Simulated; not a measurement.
# Glassy 69GeO2-31ZnO (mol %) (78 atoms): from LDA to hybrid functionals, part 3 of 4

Wanted: a ladder of functionals for glassy 69GeO2-31ZnO (mol %) (78 atoms) at one geometry.

Kohn-Sham DFT, PBE, PAW (set soft_2), plane waves.

The cell: 20 Ge, 9 Zn and 49 O. The quench rate of 20 K/ps far exceeds what a furnace or splat quench reaches. The starting topology of bonds comes from the classical model. Sampling is at Γ alone, for a cell whose shortest periodic width is 10 Å.

So far. Step 5 (Functional LDA): Forces differ from the reference by 186 meV/Å r.m.s., 16 % of their size; the pressure by -8.6 GPa and the gap by -0.11 eV. Step 6 (Functional PBE0): Forces differ from the reference by 206 meV/Å r.m.s., 18 % of their size; the pressure by -5.6 GPa and the gap by +2.5 eV. It took 5.4 min and 21 cycles; the reference's time can't be set against it, since the two runs asked for unlike analyses.

## 7. Functional PBEsol

PBEsol restores the gradient expansion of exchange for slowly varying densities and usually gives shorter bonds in solids than PBE.

This step: Kohn-Sham DFT, PBEsol, PAW (set soft_2), plane waves.

input.yaml reads:

```yaml
crystal:
  lattice:
    - [10.46827, 0.0, 0.0]
    - [0.0, 10.46827, 0.0]
    - [0.0, 0.0, 10.46827]
  atoms:
    [... the 78 atom lines of step 2 ...]
kpoints:
  mp_grid: { grid: [1, 1, 1] }
hamiltonian:
  xc: pbesol
scf:
  occupations: { method: fixed }
output:
  forces: true
  stress: true
  populations: true
  dos:
    method: { smearing: { sigma: 0.08 } }
    de: 0.1
    projected: { site_lists: { Ge: [Ge], O: [O], Zn: [Zn] } }
  eigenvalues: true
```

The run is started by

```sh
$ dft run input.yaml --threads 4 --pin off --max-ram 8192MiB --backend cpu --events-out ev --progress --plain --runs-dir out
```

Numbers of over 12 decimals in the logs are rounded to 6 here.

Log:

```text
[...]
Crystal: 78 atoms, lattice volume = 1147.162 Å³
Basis set: ecut = 420 eV, 22335 PW (Γ), exchange–correlation on 144×144×144 points (8 copies of the dense FFT grid, shifted against one another)
Bands: 419, of which v1, the nominal top of the filled ones, is band 341 counted from 1 (340 counted from 0)
Symmetry: 1 space group operations
[...]
k-points: 1
[...]
SCF iter   1: F=—  HF=-142065.391426 eV  |F-HF|=—  |Δ(HF+E_count)|=         —  Δρ=1.25e-2  dr2=1.40e0  ethr=1.77e-3  ⟨swp⟩=5.0  Hψ=1399  notcnv=0  defer=74
[...]
SCF iter  10: F=—  HF=-142065.017232 eV  |F-HF|=—  |Δ(HF+E_count)|=   7.33e-7  Δρ=4.84e-6  dr2=2.33e-7  ethr=1.47e-11  ⟨swp⟩=12.0  Hψ=2100  notcnv=0
SCF iter  11: F=-142065.017232 eV  HF=-142065.017232 eV  |F-HF|=4.00e-8  |Δ(HF+E_count)|=   5.13e-8  Δρ=1.04e-6  dr2=1.63e-8  ethr=1.47e-11  ⟨swp⟩=3.0  Hψ=1558  notcnv=0
SCF 1 converged in 11 iterations: F = -142065.017232 eV  dr2 = 1.63e-8
[...]
SCF converged after 11 iterations
Free energy (F): -142065.017232 eV
[...]
Internal energy: -142065.017232 eV  (E = F + TS)
E sigma→0 (E₀):  -142065.017232 eV
Fermi energy:    4.277006 eV
[...]
Σ components = -142065.017232   (vs F -142065.017232, Δ=0.00e0)
--- Forces (eV/Å), atoms counted from 1 ---
  atom   1  Ge    -0.09852143    -0.35622828    -0.52819089
  atom   2  Ge    -1.47940926    -1.07797831     0.58779382
  atom   3  Ge     1.36126029    -0.07825301    -0.21891613
  atom   4  Ge     1.38354093     0.96506465     0.77101030
[...]
atom  78  O     -0.08235847     0.17931547    -2.25364633
  max |Σ_I F_I| component: 4.05e-5 eV/Å
--- Stress (GPa, compression-positive) ---
        1.705199       0.274701      -0.606113
        0.274701       3.230632      -0.243413
       -0.606113      -0.243413       3.273619
  P = ⅓ Tr σ = 2.7365 GPa (27.365 kbar)
--- Band table (eV) ---
[...]
--- Löwdin populations: 78 sites ---
  site symbol       q [e]
     0     Ge     12.4241
     1     Ge     12.4431
     2     Ge     12.4243
[...]
77      O      7.0007
  spilling = 0.006090 (of n_electrons = 682.000000)
```

Run time: 18 s. Hardware: 4 threads of Intel Xeon 6975P-C (Granite Rapids), shared host; peak memory 1.7 GiB; 62 s of CPU time.

Forces differ from the reference by 85 meV/Å r.m.s., 7.5 % of their size; the pressure by -4.2 GPa and the gap by -0.049 eV.

## 8. Functional B3LYP

B3LYP mixes in a fifth of exact exchange at all ranges, with LYP correlation.

This step: Kohn-Sham DFT, B3LYP, PAW (set soft_2), plane waves.

input.yaml, as its differences from that of step 7:

```diff
@@ -10,3 +10,3 @@
 hamiltonian:
-  xc: pbesol
+  xc: b3lyp
 scf:
```

Log:

```text
[...]
Crystal: 78 atoms, lattice volume = 1147.162 Å³
Basis set: ecut = 420 eV, 22335 PW (Γ), exchange–correlation on 144×144×144 points (8 copies of the dense FFT grid, shifted against one another)
Bands: 419, of which v1, the nominal top of the filled ones, is band 341 counted from 1 (340 counted from 0)
Symmetry: 1 space group operations
[...]
k-points: 1
[...]
SCF iter   1: F=—  HF=-143886.886659 eV  |F-HF|=—  |Δ(HF+E_count)|=         —  Δρ=1.30e-2  dr2=1.22e0  ethr=1.77e-3  ⟨swp⟩=10.0  Hψ=2054  notcnv=0
[...]
SCF iter   4: F=—  HF=-143886.546418 eV  |F-HF|=—  |Δ(HF+E_count)|=   7.40e-4  Δρ=8.48e-4  dr2=5.47e-3  ethr=1.65e-6  ⟨swp⟩=4.0  Hψ=1071  notcnv=0
SCF iter   5: F=-143886.545878 eV  HF=-143886.545966 eV  |F-HF|=8.76e-5  |Δ(HF+E_count)|=   4.53e-4  Δρ=1.55e-4  dr2=1.93e-4  ethr=8.03e-7  ⟨swp⟩=3.0  Hψ=1051  notcnv=0
SCF 1 stopped early in 5 iterations: F = -143886.545878 eV  dr2 = 1.93e-4
[...]
Frozen-core exchange: fock
SCF iter   1: F=—  HF=-143921.809824 eV  |F-HF|=—  |Δ(HF+E_count)|=         —  Δρ=1.18e-2  dr2=9.14e-1  ethr=2.84e-7  ⟨swp⟩=10.0  Hψ=2430  notcnv=0
[...]
SCF iter   6: F=—  HF=-143921.669770 eV  |F-HF|=—  |Δ(HF+E_count)|=   3.87e-4  Δρ=3.45e-4  dr2=1.35e-3  ethr=2.84e-7  ⟨swp⟩=4.0  Hψ=1249  notcnv=0
SCF iter   7: F=-143921.669387 eV  HF=-143921.669420 eV  |F-HF|=3.32e-5  |Δ(HF+E_count)|=   3.50e-4  Δρ=6.15e-5  dr2=4.45e-5  ethr=1.88e-7  ⟨swp⟩=3.0  Hψ=1014  notcnv=0
SCF 2 stopped early in 7 iterations: F = -143921.669387 eV  dr2 = 4.45e-5
[...]
hybrid outer 1: dexx = +2.444e-1 eV, tail = 6.84e-4 eV
Frozen-core exchange: fock
SCF iter   1: F=—  HF=-143921.667683 eV  |F-HF|=—  |Δ(HF+E_count)|=         —  Δρ=4.95e-5  dr2=1.70e-5  ethr=5.01e-7  ⟨swp⟩=6.0  Hψ=1007  notcnv=0
[...]
SCF iter   5: F=—  HF=-143921.667697 eV  |F-HF|=—  |Δ(HF+E_count)|=   7.03e-8  Δρ=1.23e-6  dr2=1.28e-8  ethr=4.07e-11  ⟨swp⟩=4.0  Hψ=1087  notcnv=0
SCF iter   6: F=-143921.667697 eV  HF=-143921.667697 eV  |F-HF|=1.66e-9  |Δ(HF+E_count)|=  2.91e-11  Δρ=6.57e-7  dr2=7.44e-9  ethr=4.92e-12 (applied; sched 1.18e-12)  ⟨swp⟩=3.0  Hψ=927  notcnv=0
SCF 3 converged in 6 iterations: F = -143921.667697 eV  dr2 = 7.44e-9
[...]
Free energy (F): -143921.667696 eV
Frozen-core exchange: fock
[...]
Internal energy: -143921.667696 eV  (E = F + TS)
E sigma→0 (E₀):  -143921.667696 eV
Fermi energy:    3.172793 eV
[...]
Σ components = -143921.667696   (vs F -143921.667696, Δ=0.00e0)
--- Forces (eV/Å), atoms counted from 1 ---
  atom   1  Ge    -0.20330309    -0.24003919    -0.58519955
  atom   2  Ge    -1.52387164    -1.09181041     0.56657197
  atom   3  Ge     1.45320935    -0.02467776    -0.38677822
  atom   4  Ge     1.49300752     1.03088910     0.84102641
[...]
atom  78  O      0.00495363     0.20490518    -1.97040618
  max |Σ_I F_I| component: 3.15e-4 eV/Å
--- Stress (GPa, compression-positive) ---
        3.223211       0.345827      -0.739191
        0.345827       4.736321      -0.366591
       -0.739191      -0.366591       4.881183
  P = ⅓ Tr σ = 4.2802 GPa (42.802 kbar)
--- Band table (eV) ---
[...]
--- Löwdin populations: 78 sites ---
  site symbol       q [e]
     0     Ge     12.3070
     1     Ge     12.3283
     2     Ge     12.3091
[...]
77      O      7.0596
  spilling = 0.005798 (of n_electrons = 682.000000)
```

Elapsed: 4.4 min, on 4 threads; peak memory 4.1 GiB.

Forces differ from the reference by 157 meV/Å r.m.s., 14 % of their size; the pressure by -2.6 GPa and the gap by +2.0 eV. It took 4.4 min and 18 cycles; the reference's time can't be set against it, since the two runs asked for unlike analyses.

## 9. Other settings

Changed here: scf.convergence.dr2_threshold = 1e-11 and scf.occupations.method = "tetrahedron_uncorrected".

This step: Kohn-Sham DFT, PBE, PAW (set soft_2), plane waves.

input.yaml, as its differences from that of step 8:

```diff
@@ -10,5 +10,6 @@
 hamiltonian:
-  xc: b3lyp
+  xc: pbe
 scf:
-  occupations: { method: fixed }
+  occupations: { method: tetrahedron_uncorrected }
+  convergence: { dr2_threshold: 1.0e-11 }
 output:
```

Log:

```text
Warning: scf.occupations.method: one k-point leaves the tetrahedra no width, so the bands are filled by fermi_dirac at 0.0002 eV. In a gap the Fermi level, from which typed energy windows count, stands in the middle, and a product that sums over its own mesh keeps the tetrahedra and counts from the valence top. [...]
[...]
Crystal: 78 atoms, lattice volume = 1147.162 Å³
Basis set: ecut = 420 eV, 22335 PW (Γ), exchange–correlation on 144×144×144 points (8 copies of the dense FFT grid, shifted against one another)
Bands: 419, of which v1, the nominal top of the filled ones, is band 341 counted from 1 (340 counted from 0)
Symmetry: 1 space group operations
[...]
k-points: 1
[...]
SCF iter   1: F=—  HF=-143559.829138 eV  |F-HF|=—  |Δ(HF+E_count)|=         —  Δρ=2.77e-3  dr2=8.71e-2  ethr=1.77e-3  ⟨swp⟩=6.0  Hψ=1661  notcnv=0
[...]
SCF iter  14: F=—  HF=-143559.839247 eV  |F-HF|=—  |Δ(HF+E_count)|=  1.46e-10  Δρ=6.65e-8  dr2=4.56e-11  ethr=1.00e-12  ⟨swp⟩=1.0  Hψ=349  notcnv=0  defer=70
SCF iter  15: F=-143559.839247 eV  HF=-143559.839247 eV  |F-HF|=8.73e-11  |Δ(HF+E_count)|=  8.73e-11  Δρ=2.37e-8  dr2=8.20e-12  ethr=1.00e-12  ⟨swp⟩=11.0  Hψ=2201  notcnv=0
SCF 1 converged in 15 iterations: F = -143559.839247 eV  dr2 = 8.20e-12
[...]
SCF converged after 15 iterations
Free energy (F): -143559.839247 eV
[...]
Internal energy: -143559.839247 eV  (E = F + TS)
E sigma→0 (E₀):  -143559.839247 eV
Fermi energy:    5.106853 eV
[...]
Σ components = -143559.839247   (vs F -143559.839247, Δ=0.00e0)
--- Forces (eV/Å), atoms counted from 1 ---
  atom   1  Ge    -0.12096390    -0.44574656    -0.55726136
  atom   2  Ge    -1.47583888    -1.12304231     0.62015271
  atom   3  Ge     1.41208372    -0.05068345    -0.15887758
  atom   4  Ge     1.46203796     1.00524266     0.82843327
[...]
atom  78  O     -0.09918207     0.27052077    -2.26236067
  max |Σ_I F_I| component: 8.13e-6 eV/Å
--- Stress (GPa, compression-positive) ---
        5.863972       0.279111      -0.467194
        0.279111       7.291186      -0.241618
       -0.467194      -0.241618       7.627290
  P = ⅓ Tr σ = 6.9275 GPa (69.275 kbar)
--- Band table (eV) ---
[...]
--- Löwdin populations: 78 sites ---
  site symbol       q [e]
     0     Ge     12.3924
     1     Ge     12.4122
     2     Ge     12.3943
[...]
77      O      7.0161
  spilling = 0.005901 (of n_electrons = 682.000000)
```

Wall time 22 s (4 threads); peak memory 1.7 GiB; 76 s of CPU time.

Notices of the run: tetrahedra set aside.

The program set the tetrahedra aside and kept another filling, so they aren't tested. Forces differ from the reference by 0.009 meV/Å r.m.s., 8.0e-4 % of their size.

## 10. All settings compared

Differences are against the plane-wave reference (Kohn-Sham DFT, PBE, PAW (set soft_2), plane waves), whose r.m.s. force component is 1.14 eV/Å. Energies are set beside the reference only for runs with its functional, potentials and electron count. Times are for 4 threads of Intel Xeon 6975P-C (Granite Rapids), shared host. The reference's time includes grids, which some other runs skip.

| run | Δ force, r.m.s. (meV/Å) | share of r.m.s. force (%) | Δ energy (meV/atom) | Δ pressure (GPa) | Δ gap (eV) | cycles | time | host memory (GiB) |
| --- | --- | --- | --- | --- | --- | --- | --- | --- |
| reference | - | - | - | - | - | 10 | 18 s | 1.7 |
| functional HSE06 | 207 | 18.2 | - | -5.47 | 1.71 | 22 | 5.7 min | 4.1 |
| functional r2SCAN (500 eV) | 152 | 13.4 | - | -5.70 | 0.516 | 10 | 39 s | 3.4 |
| functional LDA | 186 | 16.3 | - | -8.59 | -0.11 | 11 | 17 s | 1.6 |
| functional PBE0 | 206 | 18.1 | - | -5.56 | 2.47 | 21 | 5.4 min | 4.1 |
| functional PBEsol | 85.3 | 7.49 | - | -4.19 | -0.0494 | 11 | 18 s | 1.7 |
| functional B3LYP | 157 | 13.8 | - | -2.65 | 1.96 | 18 | 4.4 min | 4.1 |
| scf.convergence.dr2_threshold = 1e-11 and scf.occupations.method = "tetrahedron_uncorrected" | 0.009 | 8.0e-4 | 0 | 0 | -1.0e-4 | 15 | 22 s | 1.7 |

## 11. The reference in detail

With the settings judged, the reference run is read for its physics.

Neighbours are counted within 2.12 Å (O-Ge), 2.43 Å (O-Zn).

Length of the force by element and coordination:

| element | coordination | atoms | mean length of the force (eV/Å) | spread | least | most |
| --- | --- | --- | --- | --- | --- | --- |
| Ge | all | 20 | 2.18 | 0.896 | 0.642 | 3.85 |
| Ge | 4 | 19 | 2.19 | 0.918 | 0.642 | 3.85 |
| Ge | 5 | 1 | 2.04 | 0 | 2.04 | 2.04 |
| O | all | 49 | 1.73 | 0.809 | 0.345 | 3.99 |
| O | 2 | 33 | 1.76 | 0.861 | 0.345 | 3.99 |
| O | 3 | 14 | 1.71 | 0.685 | 0.840 | 3.05 |
| O | 4 | 2 | 1.42 | 0.622 | 0.800 | 2.04 |
| Zn | all | 9 | 1.17 | 0.359 | 0.578 | 1.71 |
| Zn | 3 | 2 | 1.22 | 0.0709 | 1.15 | 1.29 |
| Zn | 4 | 6 | 1.26 | 0.354 | 0.751 | 1.71 |
| Zn | 5 | 1 | 0.578 | 0 | 0.578 | 0.578 |

Löwdin charges by element and coordination (they lack the spilled electrons, 0.052 e an atom on average):

| element | coordination | atoms | mean charge (e) | spread | least | most |
| --- | --- | --- | --- | --- | --- | --- |
| Ge | all | 20 | 1.60 | 0.0318 | 1.54 | 1.66 |
| Ge | 4 | 19 | 1.61 | 0.0311 | 1.54 | 1.66 |
| Ge | 5 | 1 | 1.56 | 0 | 1.56 | 1.56 |
| O | all | 49 | -0.846 | 0.0958 | -1.02 | -0.738 |
| O | 2 | 33 | -0.795 | 0.0549 | -0.945 | -0.738 |
| O | 3 | 14 | -0.943 | 0.0799 | -1.02 | -0.791 |
| O | 4 | 2 | -0.996 | 0.0089 | -1.00 | -0.987 |
| Zn | all | 9 | 1.48 | 0.0112 | 1.46 | 1.50 |
| Zn | 3 | 2 | 1.48 | 0.0015 | 1.48 | 1.48 |
| Zn | 4 | 6 | 1.48 | 0.0125 | 1.46 | 1.50 |
| Zn | 5 | 1 | 1.50 | 0 | 1.50 | 1.50 |

States in the cell by windows of 1 eV, zero at the Fermi level; the larger projections on atomic orbitals stand beside the total:

| from (eV) | to (eV) | total | O p | Zn d | Ge p | O s |
| --- | --- | --- | --- | --- | --- | --- |
| -18 | -17 | 39.3 | 0.2 | 0.2 | 5.8 | 30.4 |
| -17 | -16 | 16.8 | 0.1 | 0.1 | 2.2 | 13.4 |
| -16 | -15 | 0.3 | 0.0 | 0.0 | 0.0 | 0.2 |
| -15 | -11 | 0.0 | 0.0 | 0.0 | 0.0 | 0.0 |
| -11 | -10 | 4.0 | 2.3 | 0.0 | 0.1 | 0.2 |
| -10 | -9 | 11.2 | 6.5 | 0.1 | 0.5 | 0.7 |
| -9 | -8 | 8.7 | 5.1 | 0.3 | 0.6 | 0.6 |
| -8 | -7 | 12.9 | 7.6 | 1.3 | 1.1 | 0.7 |
| -7 | -6 | 39.4 | 17.1 | 17.0 | 3.5 | 0.4 |
| -6 | -5 | 68.2 | 22.9 | 38.6 | 4.9 | 0.4 |
| -5 | -4 | 40.0 | 16.3 | 19.1 | 2.1 | 0.7 |
| -4 | -3 | 43.7 | 31.7 | 6.0 | 3.0 | 1.6 |
| -3 | -2 | 59.5 | 52.0 | 3.3 | 1.8 | 0.9 |
| -2 | -1 | 65.1 | 59.9 | 2.6 | 0.9 | 0.5 |
| -1 | 0 | 29.0 | 27.0 | 0.9 | 0.4 | 0.2 |
| 0 | 1 | 2.2 | 2.1 | 0.1 | 0.0 | 0.0 |
| 1 | 2 | 2.0 | 0.1 | 0.0 | 0.0 | 0.5 |
| 2 | 3 | 0.0 | 0.0 | 0.0 | 0.0 | 0.0 |
| 3 | 4 | 12.9 | 2.6 | 0.0 | 1.4 | 1.8 |
| 4 | 5 | 10.7 | 2.0 | 0.0 | 1.5 | 1.3 |

The curve was stored every 0.100 eV, coarse against its broadening of 0.08 eV, so these counts are rough.

With fixed occupations the program's Fermi level is the highest filled level; weight inside the gap is the broadening of levels at its edges.

Between -25 and -18 eV lie 242 more states.

The levels nearest the highest filled one (over half full), pooled over k-points and spins:

| level less the highest filled one (eV) | occupation |
| --- | --- |
| -0.509 | 2 |
| -0.248 | 2 |
| -0.226 | 2 |
| -0.129 | 2 |
| -0.0736 | 2 |
| 0 | 2 |
| 1.41 | 0 |
| 3.09 | 0 |
| 3.14 | 0 |
| 3.33 | 0 |
| 3.48 | 0 |
| 3.67 | 0 |

Valence density in the bc plane at fractional x = 0.635, with atoms of Ge and Zn and O within 0.2 Å of it. It is the smooth field of the valence electrons, not physical close to the nuclei.

Ten steps, logarithmic in the rise over the least value, from '0' (0 e/Å³) to '9' (22 e/Å³), each cell a mean:
```
00000013676410001124896211000
00000013565310000012443100000
00000001233100000024553100000
00000000111100000035774100000
00000000122100000025664100000
00000001345310000013332000000
11100002467521000011110000000
11100001466520000011110000000
22110000233210000123321000001
44210000011000000146642000012
98510000000000000246652101125
98521000001100000134542112235
44321101111100000012332223333
11222213553100000012343123321
01122225996200000013332111110
00011114885210000135542100000
00000002332111222247753100000
10000000111113564246652000011
21000000001113786223321000123
31111000000012564210000001244
22232100000001222110000001233
11232111110000112221111112111
01121111222100023433443222110
00000012454210012335996322100
```
Columns run along b (10.5 Å), rows up along c (10.5 Å). Atoms in or near the plane, at fractional coordinates: Ge at (0.02, 0.53), Ge at (0.72, 0.99), Zn at (0.31, 0.37), O at (0.32, 0.96), O at (0.69, 0.30), O at (0.68, 0.57), O at (0.34, 0.71), O at (0.71, 0.83).

Electrostatic potential energy in the bc plane at fractional x = 0.635, with atoms of Ge and Zn and O within 0.2 Å of it. With pseudopotentials it is smooth inside the atoms' cores, unlike the true potential.

Ten even steps from '_' (-35 eV) to '@' (11 eV), each cell a mean:
```
@@@@@@@@@@@@@@##..____**@@@@@@@@@@%%**::____..++%%@@@@@@@@
@@@@@@@@@@@@@@%%--..::##@@@@@@@@@@@@%%++--::==##%%@@@@@@@@
@@@@@@@@@@@@@@@@%%##%%@@@@@@@@@@@@@@@@**::--##%%@@@@@@@@@@
@@@@@@@@@@@@@@@@@@%%%%%%@@@@@@@@@@@@%%::____++@@@@@@@@@@@@
@@@@@@@@@@@@@@@@@@%%%%@@@@@@@@@@@@@@%%--____**@@@@@@@@@@@@
@@@@@@@@@@@@@@@@%%==--##@@@@@@@@@@@@%%##**##@@@@@@@@@@@@@@
@@@@@@@@@@@@@@@@++____::@@@@@@@@@@%%%%####%%@@@@@@@@@@@@@@
@@@@@@@@@@@@@@@@##..__==@@@@@@@@@@%%%%####%%@@@@@@@@@@@@@@
####%%@@@@@@@@@@@@%%##%%@@@@@@@@@@@@%%####%%@@@@@@@@@@%%%%
::--++##@@@@@@@@@@@@@@@@@@@@@@@@@@@@**..__++@@@@@@@@%%##==
____::**%%@@@@@@@@@@@@@@@@@@@@@@@@@@==____--%%@@@@@@%%++..
____::**%%@@@@@@@@@@@@@@@@@@@@@@@@@@%%==--++##%%@@%%%%++..
::--++##%%@@@@%%####%%@@@@@@@@@@@@@@%%**==--==##%%######==
####%%%%%%%%%%++::::==##@@@@@@@@@@@@%%**--::==##%%%%%%%%%%
@@@@@@@@%%%%**::____..++%%@@@@@@@@@@%%##++++**%%@@@@@@@@@@
@@@@@@@@@@@@##::____..**%%%%%%@@@@@@##--::++%%@@@@@@@@@@@@
@@@@@@@@@@@@%%**====++%%%%%%****##%%==____::%%@@@@@@@@@@@@
%%@@@@@@@@@@@@%%%%%%%%%%%%++::..--##**::..++@@@@@@@@%%%%%%
**%%@@@@@@@@@@@@@@@@@@@@##--____..++%%%%%%@@@@@@@@%%**++++
==##@@@@@@@@@@@@@@@@@@@@%%++::..--**@@@@@@@@@@@@%%##==::::
++##%%%%@@@@@@%%%%%%@@@@@@%%##**##%%@@@@@@@@@@@@%%##++----
##%%@@%%@@@@%%%%%%%%%%@@@@@@@@@@%%%%%%%%######%%%%%%##****
@@@@@@@@@@@@%%%%##%%%%@@@@@@@@@@##**##==::::--##%%%%%%%%%%
@@@@@@@@@@@@@@%%==::==%%@@@@@@@@%%##**::____..++%%@@@@@@@@
```
Columns run along b (10.5 Å; values clipped at the 3rd and 97th percentile), rows up along c (10.5 Å). Atoms in or near the plane, at fractional coordinates: Ge at (0.02, 0.53), Ge at (0.72, 0.99), Zn at (0.31, 0.37), O at (0.32, 0.96), O at (0.69, 0.30), O at (0.68, 0.57), O at (0.34, 0.71), O at (0.71, 0.83).

Mean Löwdin charges: Ge +1.60, O -0.85, Zn +1.48 e (they miss 0.59 % of the electrons, so they add up to more than the cell's charge).

(Continued in part 4 of 4.)

[Logs are printed without paths, hosts, clocks, repeated set-up lines and the standing remarks that a program may print on its own settings, such as how far it seeks lower states.]

[Hosts, paths, dates, database ids (printed as entryN), source tags and the programs' standing remarks are cut or masked in the printed files.]
